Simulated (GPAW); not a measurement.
Records of electronic-structure calculations.

**Ballistic transport through H2 in line between two B chains, cheap and dear**

The cell holds 14 atoms: 12 B and 2 H. Its edges and angles: a = 9.000 Å, b = 9.000 Å, c = 19.941 Å, α = 90.0°, β = 90.0°, γ = 90.0°. Regions: left lead, 6 atoms (6 B); channel, 2 atoms (2 H); right lead, 6 atoms (6 B). Vacuum lies along a and b. The structure is stacked along c, and the current runs across the ab planes.

```
method                                             : GPAW LCAO, PAW setups; Landauer transmission from Green's functions with principal layers (ASE), zero bias (and 1 further level or step)
program                                            : GPAW 26.7.0
settings of one run                                : DZP basis, PBE, grid spacing 0.2 Å, smearing width 0.1 eV, energies (-2, 2, 0.05) eV, broadening 0.0001 eV, 1×1×4 SCF mesh, 18 k-points along the leads, period 6.2 Å, temperature 77 K, bias (0.1, 0.2, 0.5, 1, 1.5, 2) V
cost                                               : 6 runs, 3 min in all on 1 thread of Arm Neoverse V2, shared host (the runs of this entry)
notes                                              : The geometry was built from estimated bond lengths and not relaxed, so the numbers describe this model structure. The currents use the zero-bias T(E) throughout, which holds only while the bias is small against the distance to the nearest feature.
conductance                                        : 0.752 G₀
transmission at the Fermi level, mean of the spins : 0.753
thermopower                                        : about 0 (under 1.5 μV/K)
```

In the dzp basis the junction conducts 0.752 G₀ at 77 K, with T = 0.753 a spin at the Fermi level; the sz basis reaches that conductance within 10 %. At the Fermi level two eigenchannels carry the current (0.38 and 0.38).

[Logs are printed without paths, hosts, clocks, repeated set-up lines and the standing remarks that a program may print on its own settings, such as how far it seeks lower states.]

[Hosts, paths, dates, database ids (printed as entryN), source tags and the programs' standing remarks are cut or masked in the printed files.]
